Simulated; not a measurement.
# SiTe2 monolayer (2H): phonons and vibrational spectra, part 2 of 3

How does SiTe2 monolayer (2H) vibrate, and is this structure a minimum?

DFT PBEsol, scalar-relativistic, plane waves, PAW; PAW set soft_1.

So far. Step 2 (Relaxation): The program solves this slab on a cell height of its own, 31.0 Å, in place of the one typed.

## 3. Relaxing to small forces for the phonons

Phonons need a cell at rest on their own settings, so the relaxation is repeated with tight tolerances on forces and stress on the k mesh and occupations of the first response run.

input.yaml

```yaml
crystal:
  lattice:
    - [3.50101553, 0.0, 0.0]
    - [-1.750507765, 3.0319683881, 0.0]
    - [0.0, 0.0, 31.0]
  atoms:
    - { symbol: Si, position: [0.3333333333, 0.6666666667, 0.3225806452] }
    - { symbol: Te, position: [0.6666666667, 0.3333333333, 0.3841286975] }
    - { symbol: Te, position: [0.6666666667, 0.3333333333, 0.2610325928] }
  periodic: [true, true, false]
kpoints:
  mp_grid: { grid: [18, 18, 1] }
hamiltonian:
  xc: pbesol
  pseudopotentials: { kind: paw, paw: { folder: soft_1 }, xc_functional: pbe }
scf:
  occupations: { method: methfessel_paxton, width: 0.2 }
output:
  forces: true
  stress: true
  eigenvalues: true
  write_density: true
  write_potential: true
  elf: true
  volumetric_format: npy
relax:
  adjacent_minimum: "off"
  f_tol: 0.001
  max_steps: 60
  cell: { stress_2d_tol: 0.002 }
```

Started as:

```bash
$ dft run input.yaml --threads 4 --pin off --max-ram 16384MiB --backend cpu --events-out ev --progress --plain --runs-dir out
```

Numbers of over 12 decimals in the logs are rounded to 6 here.

What it wrote:

```text
[...]
Crystal: 3 atoms, lattice volume = 329.064 Å³
Basis set: ecut = 420 eV, 6409 PW (Γ), exchange–correlation on 48×48×432 points (8 copies of the dense FFT grid, shifted against one another)
Bands: 22, of which v1, the nominal top of the filled ones, is band 18 counted from 1 (17 counted from 0)
Symmetry: 12 space group operations
[...]
° read free of the cell's end (the report's vacuum.weakly_bound_levels)
--- Relaxed structure (5 steps of the walk, 4 accepted, 1 SCFs on fresh bases) ---
[...]
cell:  # Å, volume = 330.7021 Å³
    - [3.509719, 4.831304910563286e-19, 0]
    - [-1.754859, 3.039506, 0]
    - [0, 0, 31.0]
  atoms:
    - { symbol: Si, position: [0.333333, 0.666667, 0.322581] }
    - { symbol: Te, position: [0.666667, 0.333333, 0.383739] }
    - { symbol: Te, position: [0.666667, 0.333333, 0.261422] }
[key lines of the parts left out:]
SCF converged after 7 iterations
Free energy (F): -14423.893649 eV
Fermi energy:    -4.779830 eV
P = ½ c Tr σ = 0.0005 N/m
```

Run time: 52 s. Hardware: 4 threads of Arm Neoverse V1, shared host; peak memory 0.71 GiB; 3.4 min of CPU time.

Relaxation path:

```tsv
step	energy less that of the first step (eV)	largest force component (eV/Å)	volume (Å³)
1	0.0000	0.0795	329.06
2	0.0011	0.1312	331.78
3	-0.0012	0.0012	330.53
4	-0.0012	0.0011	330.65
5	-0.0012	0.0001	330.70
6*	-0.0012	0.0001	330.70
```

Relaxation steps marked * repeat the geometry before them on a plane-wave basis chosen anew for their cell, so energy and pressure can jump there. Relaxation step 2 was tried and not accepted.

The run keeps the 12 symmetry operations that it works with, so distortions that break them were not tested.

```tsv
cell as run	before	after	change
a (Å)	3.501	3.510	+0.2 %
b (Å)	3.501	3.510	+0.2 %
```

The atoms that moved most (Å, along periodic axes as changes of fractional coordinates times the final cell, across vacuum about the mean position):

```tsv
atom	dx	dy	dz	length
Te3	0.000	0.000	0.012	0.012
Te2	0.000	0.000	-0.012	0.012
```

The relaxed structure:

```
Si Te
1.0
     3.50972    0.00000    0.00000
    -1.75486    3.03951    0.00000
     0.00000    0.00000   31.00000
Si Te
1 2
Direct
  0.33333 0.66667 0.32258
  0.66667 0.33333 0.38374
  0.66667 0.33333 0.26142
```

This step gave:

* area per atom: 3.556 Å²

Valence density in the ac plane at fractional y = 0.333, with atoms of Te within 0.2 Å of it. It is the smooth field of the valence electrons, not physical close to the nuclei.

Values in e/Å³, 24 rows by 14 columns, each cell a mean:
```
 0  0  0  0  0  0  0  0  0  0  0  0  0  0
 0  0  0  0  0  0  0  0  0  0  0  0  0  0
 0  0  0  0  0  0  0  0  0  0  0  0  0  0
 0  0  0  0  0  0  0  0  0  0  0  0  0  0
 0  0  0  0  0  0  0  0  0  0  0  0  0  0
 0  0  0  0  0  0  0  0  0  0  0  0  0  0
 0  0  0  0  0  0  0  0  0  0  0  0  0  0
 0  0  0  0  0  0  0  0  0  0  0  0  0  0
 0  0  0  0  0  0  0  0  0  0  0  0  0  0
 0  0  0  0  0  0  0  0  0  0  0  0  0  0
 0  0  0  0  0  0  0  0  0  0  0  0  0  0
 0  0  0  0  0  0  0  0  0  0  0  0  0  0
 0  0  0  0  0  0  0  0  0  0  0  0  0  0
 0  0  0  0  0  0  0  0  0  0  0  0  0  0
 0  0  0  0  0  0  1  3  7 10  9  4  2  1
 0  0  0  0  0  0  0  1  1  2  2  1  0  0
 0  0  0  0  0  0  0  0  0  0  0  0  0  0
 0  0  0  0  0  0  1  3  7 11  9  5  2  1
 0  0  0  0  0  0  0  1  1  1  1  1  0  0
 0  0  0  0  0  0  0  0  0  0  0  0  0  0
 0  0  0  0  0  0  0  0  0  0  0  0  0  0
 0  0  0  0  0  0  0  0  0  0  0  0  0  0
 0  0  0  0  0  0  0  0  0  0  0  0  0  0
 0  0  0  0  0  0  0  0  0  0  0  0  0  0
```
Columns run along a (3.5 Å), rows up along c (31.0 Å). Atoms in or near the plane, at fractional coordinates: Te at (0.67, 0.38), Te at (0.67, 0.26).

ELF in the ac plane at fractional y = 0.333, with atoms of Te within 0.2 Å of it. It is the smooth field of the valence electrons, not physical close to the nuclei.

Values, 24 rows by 14 columns, each cell a mean:
```
0.00 0.00 0.00 0.00 0.00 0.00 0.00 0.00 0.00 0.00 0.00 0.00 0.00 0.00
0.00 0.00 0.00 0.00 0.00 0.00 0.00 0.00 0.00 0.00 0.00 0.00 0.00 0.00
0.00 0.00 0.00 0.00 0.00 0.00 0.00 0.00 0.00 0.00 0.00 0.00 0.00 0.00
0.00 0.00 0.00 0.00 0.00 0.00 0.00 0.00 0.00 0.00 0.00 0.00 0.00 0.00
0.00 0.00 0.00 0.00 0.00 0.00 0.00 0.00 0.00 0.00 0.00 0.00 0.00 0.00
0.00 0.00 0.00 0.00 0.00 0.00 0.00 0.00 0.00 0.00 0.00 0.00 0.00 0.00
0.00 0.00 0.00 0.00 0.00 0.00 0.00 0.00 0.00 0.00 0.00 0.00 0.00 0.00
0.00 0.00 0.00 0.00 0.00 0.00 0.00 0.00 0.00 0.00 0.00 0.00 0.00 0.00
0.00 0.00 0.00 0.00 0.00 0.00 0.00 0.00 0.00 0.00 0.00 0.00 0.00 0.00
0.00 0.00 0.00 0.00 0.00 0.00 0.00 0.00 0.00 0.00 0.00 0.00 0.00 0.00
0.00 0.00 0.00 0.00 0.00 0.00 0.00 0.00 0.00 0.00 0.00 0.00 0.00 0.00
0.00 0.00 0.00 0.00 0.00 0.00 0.00 0.00 0.00 0.00 0.00 0.00 0.00 0.00
0.01 0.00 0.00 0.00 0.01 0.02 0.04 0.06 0.08 0.09 0.09 0.07 0.05 0.03
0.29 0.13 0.07 0.09 0.22 0.40 0.54 0.63 0.66 0.66 0.66 0.64 0.59 0.48
0.55 0.38 0.23 0.29 0.51 0.57 0.50 0.33 0.20 0.16 0.17 0.27 0.43 0.54
0.53 0.47 0.42 0.44 0.51 0.54 0.50 0.42 0.35 0.32 0.33 0.39 0.46 0.52
0.54 0.55 0.55 0.55 0.55 0.51 0.44 0.35 0.30 0.28 0.29 0.33 0.39 0.47
0.53 0.39 0.25 0.31 0.49 0.53 0.46 0.28 0.15 0.11 0.12 0.22 0.38 0.50
0.46 0.25 0.14 0.18 0.38 0.56 0.64 0.65 0.61 0.59 0.60 0.63 0.65 0.62
0.05 0.02 0.01 0.01 0.04 0.08 0.15 0.23 0.27 0.29 0.28 0.24 0.19 0.12
0.00 0.00 0.00 0.00 0.00 0.00 0.00 0.00 0.00 0.00 0.00 0.00 0.00 0.00
0.00 0.00 0.00 0.00 0.00 0.00 0.00 0.00 0.00 0.00 0.00 0.00 0.00 0.00
0.00 0.00 0.00 0.00 0.00 0.00 0.00 0.00 0.00 0.00 0.00 0.00 0.00 0.00
0.00 0.00 0.00 0.00 0.00 0.00 0.00 0.00 0.00 0.00 0.00 0.00 0.00 0.00
```
Columns run along a (3.5 Å), rows up along c (31.0 Å). Atoms in or near the plane, at fractional coordinates: Te at (0.67, 0.38), Te at (0.67, 0.26).

Electrostatic potential energy in the ac plane at fractional y = 0.333, with atoms of Te within 0.2 Å of it. With pseudopotentials it is smooth inside the atoms' cores, unlike the true potential.

Ten even steps from '_' (-29 eV) to '@' (0 eV), each cell a mean:
```
@@@@@@@@@@@@@@@@@@@@@@@@@@@@
@@@@@@@@@@@@@@@@@@@@@@@@@@@@
@@@@@@@@@@@@@@@@@@@@@@@@@@@@
@@@@@@@@@@@@@@@@@@@@@@@@@@@@
@@@@@@@@@@@@@@@@@@@@@@@@@@@@
@@@@@@@@@@@@@@@@@@@@@@@@@@@@
@@@@@@@@@@@@@@@@@@@@@@@@@@@@
@@@@@@@@@@@@@@@@@@@@@@@@@@@@
@@@@@@@@@@@@@@@@@@@@@@@@@@@@
@@@@@@@@@@@@@@@@@@@@@@@@@@@@
@@@@@@@@@@@@@@@@@@@@@@@@@@@@
@@@@@@@@@@@@@@@@@@@@@@@@@@@@
@@@@@@@@@@@@@@@@@@@@@@@@@@@@
@@@@@@@@@@@@@@%%%%##%%%%%%@@
##%%@@%%##++..__==**++::__--
##%%%%%%%%##**==========++**
##########%%%%####**####%%%%
##%%%%%%##++..__==****::__::
@@@@@@@@@@%%##++======++**##
@@@@@@@@@@@@@@@@@@@@@@@@@@@@
@@@@@@@@@@@@@@@@@@@@@@@@@@@@
@@@@@@@@@@@@@@@@@@@@@@@@@@@@
@@@@@@@@@@@@@@@@@@@@@@@@@@@@
@@@@@@@@@@@@@@@@@@@@@@@@@@@@
```
Columns run along a (3.5 Å; values clipped at the 3rd and 97th percentile), rows up along c (31.0 Å). Atoms in or near the plane, at fractional coordinates: Te at (0.67, 0.38), Te at (0.67, 0.26).

The largest force component left is 0.069 meV/Å, within the tolerances set.

## 4. Zone-centre response

The zone centre comes first: it holds the modes that light can see, as far as symmetry allows. No field response is asked, since the mesh shows no gap.

input.yaml, the sections that differ from step 3:

```yaml
crystal:
  lattice:
    - [3.5097188352, 0.0, 0.0]
    - [-1.7548594176, 3.0395056715, 0.0]
    - [0.0, 0.0, 31.0]
  atoms:
    - { symbol: Si, position: [0.3333333333, 0.6666666667, 0.3225806452] }
    - { symbol: Te, position: [0.6666666667, 0.3333333333, 0.3837394854] }
    - { symbol: Te, position: [0.6666666667, 0.3333333333, 0.2614218049] }
  periodic: [true, true, false]
output:
  eigenvalues: true
phonons:
  method: dfpt
# kpoints, hamiltonian, scf: as in step 3
# relax: removed
```

What it wrote:

```text
Warning: crystal.symmetry: narrowed to the stabiliser of the run's FFT grids — unitary ops 12 → 6. A phonons.method: dfpt run fills in the rows of the dynamical matrix that it does not solve by its symmetry operations, which is exact only for operations that map its FFT grids onto themselves: filled in by any other, the frequencies could depend on the order in which like atoms are typed, or, by more than the grids' own error, on where the crystal sits among the grids' points. Excluded: 6 operations. The run can therefore solve more perturbations, solve them on more k-points, or both, and cost more. [rest of the remark cut]
[...]
Crystal: 3 atoms, lattice volume = 330.702 Å³
Basis set: ecut = 420 eV, 6421 PW (Γ), exchange–correlation on 48×48×432 points (8 copies of the dense FFT grid, shifted against one another)
Bands: 22, of which v1, the nominal top of the filled ones, is band 18 counted from 1 (17 counted from 0)
Symmetry: 12 space group operations
k-points: 91 of 324 (irreducible under 2 space group operations, time reversal used)
[...]
SCF iter   9: F=-14423.893649 eV  HF=-14423.893649 eV  |F-HF|=4.71e-10  |Δ(HF+E_count)|=   1.83e-9  S|Δr|=    0.00e0  Δρ=3.38e-8  dr2=3.82e-12  ethr=1.00e-12  ⟨swp⟩=18.2  Hψ=18248  notcnv=0
SCF 1 converged in 9 iterations: F = -14423.893649 eV  dr2 = 3.82e-12
[...]
DFPT response loops at Γ: preconditioner auto → none (partly filled bands, converged f_vac=0.737); β = 0.50; Broyden in place of MSR1
SCF converged after 9 iterations
[...]
Free energy (F): -14423.893649 eV
[...]
Internal energy: -14423.896667 eV  (E = F + TS)
E sigma→0 (E₀):  -14423.894404 eV
Entropy (-TS):   0.003017 eV (1.006 meV/atom)
Fermi energy:    -4.779828 eV
[...]
--- Band table (eV; the first three rows and the last of 91) ---
  k-point 0: bands = [... 14 lower, -4.0915, -4.0915, -3.5170, -2.8942, -2.8942, -1.0663, -1.0663, -0.7247]
  k-point 1: bands = [... 14 lower, -4.6976, -4.2234, -3.3034, -3.2640, -2.9832, -1.2322 (-1.2322°), -0.9448, -0.6327]
  k-point 2: bands = [... 14 lower, -5.7311, -4.5475, -4.2248, -3.2209, -3.0869, -1.6344 (-1.6344°), -0.6767, -0.4520]
  k-point 90: bands = [... 14 lower, -8.9712, -8.6429, -7.1115, -5.7303, -4.9711, -2.9787, -0.8828, -0.2245]
  ° read free of the cell's end (the report's vacuum.weakly_bound_levels)
--- Phonons (Γ-DFPT): 6 representative perturbations + reference, on 91 of 324 k-points (Σ response iterations 22) ---
  ASR residual: 1.670e-5 → 0.000e0 eV/Å²; symmetrization residual: 8.269e-6 eV/Å²
  The last average, over the group as it would stand without the narrowing to the FFT grids, took up to 5.262e-7 eV/Å² of the zone centre's force constants
  ASR residual per site (eV/Å²): 1.67e-5 8.39e-6 8.27e-6
  Γ frequencies (cm⁻¹): 0.00 0.00 0.00 61.97 61.97 131.89 174.37 174.37 193.58
  non-analytic LO–TO correction: not included (Born effective charges unavailable; polar crystals: no LO–TO splitting at Γ)
```

It took 2 min on 4 threads; peak memory 2.2 GiB; 7.5 min of CPU time.

The column dr2 measures how far the density is from self-consistency, as an energy; F and HF (Harris–Foulkes) agree once it is small.

This step gave:

```
sum-rule residual before enforcement                    : 1.67e-5 eV/Å²
point group                                             : -6m2
highest optical mode at the zone centre (no LO-TO term) : 193.6 cm⁻¹
lowest optical zone-centre mode                         : 61.97 cm⁻¹
```

Patterns of degenerate modes are one choice out of their space. The modes at Γ (shares of kinetic energy by element, %):

```tsv
mode	frequency (cm⁻¹)	symmetry	Si %	Te %
1	0.0	acoustic	10	90
2	0.0	acoustic	10	90
3	0.0	acoustic	10	90
4	62.0	E''	0	100
5	62.0	E''	0	100
6	131.9	A1'	0	100
7	174.4	E'	90	10
8	174.4	E'	90	10
9	193.6	A2''	90	10
```

Displacements in mode 4 (62.0 cm⁻¹), the largest set to 1:
```
Si1  0.00  0.00  0.00
Te2  0.14  1.00  0.00
Te3 -0.14 -1.00  0.00
```

Displacements in mode 7 (174.4 cm⁻¹), the largest set to 1:
```
Si1  0.00  1.00  0.00
Te2  0.00 -0.11  0.00
Te3  0.00 -0.11  0.00
```

Before it was imposed, the acoustic sum rule was missed by 1.7e-5 eV/Å². Small misses are needed for a sound result but don't prove that mesh and cutoff are converged. The lowest optical mode is real, 62.0 cm⁻¹.

(Continued in part 3 of 3.)

[Logs are printed without paths, hosts, clocks, repeated set-up lines and the standing remarks that a program may print on its own settings, such as how far it seeks lower states.]

[Hosts, paths, dates, database ids (printed as entryN), source tags and the programs' standing remarks are cut or masked in the printed files.]
